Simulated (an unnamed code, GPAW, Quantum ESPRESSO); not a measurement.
# Simulated XPS, UPS and emission spectra of Mg, part 4 of 9

Wanted: projected DOS of Mg, weighted into photoemission and X-ray emission spectra, at several levels of theory.

unnamed code, Quantum ESPRESSO 7.5 and GPAW 26.7.0; DFT, PBE, plane-wave PAW, default files, scalar-relativistic (the session's first sound run).

So far. Step 2 (Self-consistent run, DOS and bands): At the Fermi level the DOS is 1.60 states/eV a cell. Step 4 (The same cell in Quantum ESPRESSO): The run ends at a pressure of 0.70 GPa.

## (5) Quantum ESPRESSO: denser mesh

Level of this step: DFT, PBE, plane waves, ultrasoft GBRV pseudopotentials, scalar-relativistic (Quantum ESPRESSO).

The levels for the density of states are solved on the fixed potential, without another SCF cycle.

Input file nscf.in:

```
&control
  calculation = 'nscf'
  prefix = 'pes'
  outdir = './tmp'
  pseudo_dir = './pp'
  verbosity = 'high'
/
&system
  ibrav = 0
  nat = 4
  ntyp = 1
  ecutwfc = 40.0
  ecutrho = 200.0
  occupations = 'smearing'
  nbnd = 32
  smearing = 'fd'
  degauss = 0.00367
/
&electrons
  conv_thr = 4e-09
  mixing_beta = 0.5
  electron_maxstep = 120
  diago_full_acc = .true.
/
ATOMIC_SPECIES
Mg 24.3050 mg_pbe_v1.4.uspp.F.UPF
CELL_PARAMETERS angstrom
 3.176826166 0.000000000 0.000000000
 -1.588413083 2.751212163 0.000000000
 0.000000000 0.000000000 10.318862010
ATOMIC_POSITIONS crystal
Mg 0.666666667 0.333333333 0.750000000
Mg 0.000000000 0.000000000 0.500000000
Mg 0.333333333 0.666666667 0.250000000
Mg 0.000000000 0.000000000 0.000000000
K_POINTS automatic
18 18 6 0 0 0
```

Started as:

```
OMP_NUM_THREADS=1 mpirun -n 4 pw.x -nk 4 -in nscf.in > nscf.out
```

The log of the run:

```text
[banner, memory and clock lines left out]
Program PWSCF v.7.5 starts

          URL

     Atomic positions and unit cell read from directory:
     ./tmp/pes.save/

     Message from routine setup:
     using ibrav=0 with symmetry is DISCOURAGED, use correct ibrav instead

     G-vector sticks info

     bravais-lattice index     =            0
     lattice parameter (alat)  =       6.0033  a.u.
     unit-cell volume          =     608.6196 (a.u.)^3
     number of atoms/cell      =            4
     number of atomic types    =            1
     number of electrons       =        40.00
     number of Kohn-Sham states=           32
     kinetic-energy cutoff     =      40.0000  Ry
     charge density cutoff     =     200.0000  Ry
     Exchange-correlation=  SLA  PW   PBX  PBC
                           (   1   4   3   4   0   0   0)

     celldm(1)=   6.003331  celldm(2)=   0.000000  celldm(3)=   0.000000
     celldm(4)=   0.000000  celldm(5)=   0.000000  celldm(6)=   0.000000

     crystal axes: (cart. coord. in units of alat)
               a(1) = (   1.000000   0.000000   0.000000 )
               a(2) = (  -0.500000   0.866025   0.000000 )
               a(3) = (   0.000000   0.000000   3.248167 )

     reciprocal axes: (cart. coord. in units 2 pi/alat)
               b(1) = (  1.000000  0.577350 -0.000000 )
               b(2) = (  0.000000  1.154701  0.000000 )
               b(3) = (  0.000000 -0.000000  0.307866 )

     PseudoPot. # 1 for Mg read from file:
     ./pp/mg_pbe_v1.4.uspp.F.UPF
     Pseudo is Ultrasoft, Zval = 10.0
     Generated by new atomic code, or converted to UPF format
     Using radial grid of  821 points,  7 beta functions with:
                l(1) =   0
                l(2) =   0
                l(3) =   0
                l(4) =   1
                l(5) =   1
                l(6) =   2
                l(7) =   2
     Q(r) pseudized with  8 coefficients,  rinner =    1.200   1.200   1.200
                                                       1.200   1.200

     atomic species   valence    mass     pseudopotential
     Mg               10.00    24.30500     Mg( 1.00)

     24 Sym. Ops., with inversion, found (12 have fractional translation)

                                    s                        frac. trans.

      isym =  1     identity

 cryst.   s( 1) = (     1          0          0      )
                  (     0          1          0      )
                  (     0          0          1      )

 cart.    s( 1) = (  1.0000000 -0.0000000  0.0000000 )
                  (  0.0000000  1.0000000  0.0000000 )
                  (  0.0000000  0.0000000  1.0000000 )

      isym =  2     180 deg rotation - cart. axis [0,0,1]

 cryst.   s( 2) = (    -1          0          0      )    f =(  0.0000000 )
                  (     0         -1          0      )       (  0.0000000 )
                  (     0          0          1      )       (  0.5000000 )

 cart.    s( 2) = ( -1.0000000  0.0000000  0.0000000 )    f =(  0.0000000 )
                  (  0.0000000 -1.0000000  0.0000000 )       (  0.0000000 )
                  (  0.0000000  0.0000000  1.0000000 )       (  1.6240835 )

      isym =  3     180 deg rotation - cart. axis [0,1,0]

 cryst.   s( 3) = (    -1          0          0      )    f =( -0.0000000 )
                  (     1          1          0      )       (  0.0000000 )
                  (     0          0         -1      )       ( -0.5000000 )

 cart.    s( 3) = ( -1.0000000 -0.0000000  0.0000000 )    f =( -0.0000000 )
                  (  0.0000000  1.0000000  0.0000000 )       (  0.0000000 )
                  (  0.0000000  0.0000000 -1.0000000 )       ( -1.6240835 )

      isym =  4     180 deg rotation - cart. axis [1,0,0]

 cryst.   s( 4) = (     1          0          0      )
                  (    -1         -1          0      )
                  (     0          0         -1      )

 cart.    s( 4) = (  1.0000000  0.0000000  0.0000000 )
                  (  0.0000000 -1.0000000  0.0000000 )
                  (  0.0000000  0.0000000 -1.0000000 )

      isym =  5      60 deg rotation - cryst. axis [0,0,1]

 cryst.   s( 5) = (     1          1          0      )    f =( -0.0000000 )
                  (    -1          0          0      )       (  0.0000000 )
                  (     0          0          1      )       (  0.5000000 )

 cart.    s( 5) = (  0.5000000 -0.8660254  0.0000000 )    f =( -0.0000000 )
                  (  0.8660254  0.5000000  0.0000000 )       (  0.0000000 )
                  (  0.0000000  0.0000000  1.0000000 )       (  1.6240835 )

      isym =  6      60 deg rotation - cryst. axis [0,0,-1]

 cryst.   s( 6) = (     0         -1          0      )    f =(  0.0000000 )
                  (     1          1          0      )       (  0.0000000 )
                  (     0          0          1      )       (  0.5000000 )

 cart.    s( 6) = (  0.5000000  0.8660254  0.0000000 )    f =( -0.0000000 )
                  ( -0.8660254  0.5000000  0.0000000 )       (  0.0000000 )
                  (  0.0000000  0.0000000  1.0000000 )       (  1.6240835 )

      isym =  7     120 deg rotation - cryst. axis [0,0,1]

 cryst.   s( 7) = (     0          1          0      )
                  (    -1         -1          0      )
                  (     0          0          1      )

 cart.    s( 7) = ( -0.5000000 -0.8660254  0.0000000 )
                  (  0.8660254 -0.5000000  0.0000000 )
                  (  0.0000000  0.0000000  1.0000000 )

      isym =  8     120 deg rotation - cryst. axis [0,0,-1]

 cryst.   s( 8) = (    -1         -1          0      )
                  (     1          0          0      )
                  (     0          0          1      )

 cart.    s( 8) = ( -0.5000000  0.8660254  0.0000000 )
                  ( -0.8660254 -0.5000000  0.0000000 )
                  (  0.0000000  0.0000000  1.0000000 )

      isym =  9     180 deg rotation - cryst. axis [1,-1,0]

 cryst.   s( 9) = (     0         -1          0      )    f =(  0.0000000 )
[...]
cart.    s( 9) = (  0.5000000 -0.8660254  0.0000000 )    f =(  0.0000000 )
[...]
isym = 10     180 deg rotation - cryst. axis [2,1,0]

 cryst.   s(10) = (     1          1          0      )    f =(  0.0000000 )
[...]
cart.    s(10) = (  0.5000000  0.8660254  0.0000000 )    f =( -0.0000000 )
[...]
isym = 11     180 deg rotation - cryst. axis [0,1,0]

 cryst.   s(11) = (    -1         -1          0      )
[...]
cart.    s(11) = ( -0.5000000 -0.8660254  0.0000000 )
[...]
isym = 12     180 deg rotation - cryst. axis [1,1,0]

[...]
Computing kpt #:    14  of    37 on this pool

     Computing kpt #:    15  of    37 on this pool

     Computing kpt #:    16  of    37 on this pool

[...]
Computing kpt #:    30  of    37 on this pool

     Computing kpt #:    31  of    37 on this pool

     Computing kpt #:    32  of    37 on this pool

     Computing kpt #:    33  of    37 on this pool

     Computing kpt #:    34  of    37 on this pool

     Computing kpt #:    35  of    37 on this pool

     Computing kpt #:    36  of    37 on this pool

     Computing kpt #:    37  of    37 on this pool

     ethr =  1.00E-11,  avg # of iterations = 29.7

     End of band structure calculation

          k = 0.0000 0.0000 0.0000 (  2559 PWs)   bands (ev):

   -70.4299 -70.4294 -70.4245 -70.4240 -37.2170 -37.2023 -37.1966 -37.1874
   -37.1874 -37.1862 -37.1862 -37.1819 -37.1816 -37.1816 -37.1804 -37.1804
    -1.4549  -0.0446  -0.0444   3.8444   4.3096  10.6276  10.6367  16.6288
    16.6288  16.7126  16.7126  17.3925  17.3925  17.4227  17.4227  17.7700

     occupation numbers
     1.0000   1.0000   1.0000   1.0000   1.0000   1.0000   1.0000   1.0000
     1.0000   1.0000   1.0000   1.0000   1.0000   1.0000   1.0000   1.0000
     1.0000   1.0000   1.0000   1.0000   1.0000   0.0000   0.0000   0.0000
     0.0000   0.0000   0.0000   0.0000   0.0000   0.0000   0.0000   0.0000

          k = 0.0000 0.0000 0.0513 (  2571 PWs)   bands (ev):

   -70.4299 -70.4294 -70.4245 -70.4240 -37.2165 -37.2048 -37.1942 -37.1873
   -37.1873 -37.1863 -37.1863 -37.1824 -37.1815 -37.1815 -37.1805 -37.1805
    -1.4154  -0.4729   0.4591   3.1840   5.0379   9.3876  11.9309  16.6559
    16.6559  16.7360  16.7360  17.2135  17.3053  17.3053  17.3407  17.3407

     occupation numbers
     1.0000   1.0000   1.0000   1.0000   1.0000   1.0000   1.0000   1.0000
     1.0000   1.0000   1.0000   1.0000   1.0000   1.0000   1.0000   1.0000
     1.0000   1.0000   1.0000   1.0000   0.9999   0.0000   0.0000   0.0000
     0.0000   0.0000   0.0000   0.0000   0.0000   0.0000   0.0000   0.0000

          k = 0.0000 0.0000 0.1026 (  2565 PWs)   bands (ev):

[...]
occupation numbers
[...]
k = 0.0000 0.0000-0.1539 (  2560 PWs)   bands (ev):

[...]
occupation numbers
[...]
k = 0.0000 0.0642 0.0000 (  2573 PWs)   bands (ev):

[...]
occupation numbers
[...]
k = 0.0000 0.0642 0.0513 (  2563 PWs)   bands (ev):

[...]
occupation numbers
[...]
k = 0.0000 0.0642 0.1026 (  2555 PWs)   bands (ev):

[...]
occupation numbers
[...]
k = 0.0000 0.0642-0.1539 (  2560 PWs)   bands (ev):

[...]
occupation numbers
[...]
k = 0.0000 0.1283 0.0000 (  2581 PWs)   bands (ev):

[...]
occupation numbers
[...]
k = 0.0000 0.1283 0.0513 (  2585 PWs)   bands (ev):

[...]
occupation numbers
[...]
k = 0.0000 0.1283 0.1026 (  2579 PWs)   bands (ev):

[...]
occupation numbers
[...]
k = 0.0000 0.1283-0.1539 (  2568 PWs)   bands (ev):

[...]
occupation numbers
[...]
k = 0.0000 0.1925 0.0000 (  2589 PWs)   bands (ev):

[...]
occupation numbers
[...]
k = 0.0000 0.1925 0.0513 (  2589 PWs)   bands (ev):

[...]
occupation numbers
[...]
k = 0.0000 0.1925 0.1026 (  2583 PWs)   bands (ev):

[...]
occupation numbers
[...]
k = 0.0000 0.1925-0.1539 (  2598 PWs)   bands (ev):

[...]
occupation numbers
[...]
k = 0.0000 0.2566 0.0000 (  2579 PWs)   bands (ev):

[...]
k = 0.0000 0.2566 0.0513 (  2585 PWs)   bands (ev):

[...]
k = 0.0000 0.2566 0.1026 (  2595 PWs)   bands (ev):

[...]
k = 0.0000 0.2566-0.1539 (  2590 PWs)   bands (ev):

[...]
k = 0.0000 0.3208 0.0000 (  2600 PWs)   bands (ev):

[...]
k = 0.0000 0.3208-0.1539 (  2572 PWs)   bands (ev):

[...]
k = 0.0000 0.3849-0.1539 (  2586 PWs)   bands (ev):

[...]
k = 0.0000 0.4491-0.1539 (  2600 PWs)   bands (ev):

[...]
k = 0.0000 0.5132-0.1539 (  2606 PWs)   bands (ev):

[...]
k = 0.0000-0.5774 0.0000 (  2600 PWs)   bands (ev):

[...]
k = 0.0000-0.5774 0.0513 (  2594 PWs)   bands (ev):

[...]
k = 0.0000-0.5774 0.1026 (  2598 PWs)   bands (ev):

[...]
k = 0.0000-0.5774-0.1539 (  2608 PWs)   bands (ev):

[...]
k = 0.0556 0.0962-0.1539 (  2572 PWs)   bands (ev):

[...]
k = 0.0556 0.1604-0.1539 (  2574 PWs)   bands (ev):

[...]
k = 0.0556 0.2245-0.1539 (  2594 PWs)   bands (ev):

[...]
k = 0.0556 0.2887-0.1539 (  2582 PWs)   bands (ev):

[...]
k = 0.0556 0.3528-0.1539 (  2584 PWs)   bands (ev):

[...]
k = 0.0556 0.4170-0.1539 (  2600 PWs)   bands (ev):

[...]
k = 0.0556 0.4811-0.1539 (  2608 PWs)   bands (ev):

[...]
k = 0.1111 0.3208-0.1539 (  2584 PWs)   bands (ev):

[...]
k = 0.1111 0.3849-0.1539 (  2590 PWs)   bands (ev):

[...]
k = 0.1111 0.4491-0.1539 (  2606 PWs)   bands (ev):

[...]
k = 0.1111 0.5132-0.1539 (  2614 PWs)   bands (ev):

[...]
k = 0.1111 0.5774-0.1539 (  2624 PWs)   bands (ev):

[...]
k = 0.1667 0.2887 0.0513 (  2586 PWs)   bands (ev):

[...]
k = 0.1667 0.2887 0.1026 (  2594 PWs)   bands (ev):

[...]
k = 0.1667 0.2887-0.1539 (  2584 PWs)   bands (ev):

[...]
occupation numbers
[...]
k = 0.1667 0.3528 0.0000 (  2598 PWs)   bands (ev):

[...]
occupation numbers
[...]
k = 0.1667 0.3528 0.0513 (  2597 PWs)   bands (ev):

[...]
occupation numbers
[...]
k = 0.1667 0.3528 0.1026 (  2590 PWs)   bands (ev):

[...]
occupation numbers
[...]
k = 0.1667 0.3528-0.1539 (  2594 PWs)   bands (ev):

[...]
occupation numbers
[...]
k = 0.1667 0.4170 0.0000 (  2598 PWs)   bands (ev):

[...]
occupation numbers
[...]
k = 0.1667 0.4170 0.0513 (  2603 PWs)   bands (ev):

[...]
occupation numbers
[...]
k = 0.1667 0.4170 0.1026 (  2599 PWs)   bands (ev):

   -70.4276 -70.4276 -70.4226 -70.4226 -37.2105 -37.2086 -37.2081 -37.2060
   -37.1992 -37.1967 -37.1950 -37.1946 -37.1902 -37.1890 -37.1872 -37.1867
     1.6699   2.1250   3.9124   5.1987   6.9194   7.3362   8.5173   8.9201
     9.1291   9.9283  10.5449  11.2947  11.5696  12.6127  14.1944  15.8653

     occupation numbers
     1.0000   1.0000   1.0000   1.0000   1.0000   1.0000   1.0000   1.0000
     1.0000   1.0000   1.0000   1.0000   1.0000   1.0000   1.0000   1.0000
     1.0000   1.0000   1.0000   0.9987   0.0000   0.0000   0.0000   0.0000
     0.0000   0.0000   0.0000   0.0000   0.0000   0.0000   0.0000   0.0000

          k = 0.1667 0.4170-0.1539 (  2602 PWs)   bands (ev):

   -70.
```

Numbers from this step:

```
Fermi energy : 5.530 eV
```

(Continued in part 5 of 9.)

[Logs are printed without paths, hosts, clocks, repeated set-up lines and the standing remarks that a program may print on its own settings, such as how far it seeks lower states.]

[Hosts, paths, dates, database ids (printed as entryN), source tags and the programs' standing remarks are cut or masked in the printed files.]

[Maps of the electrostatic potential energy from the unnamed code leave out the sawtooth potential of an applied field or a dipole correction, so their vacuum need not be flat; work functions include it.]

[Peak lists hold at most the 14 tallest peaks of each spectrum; further lines can be left out.]
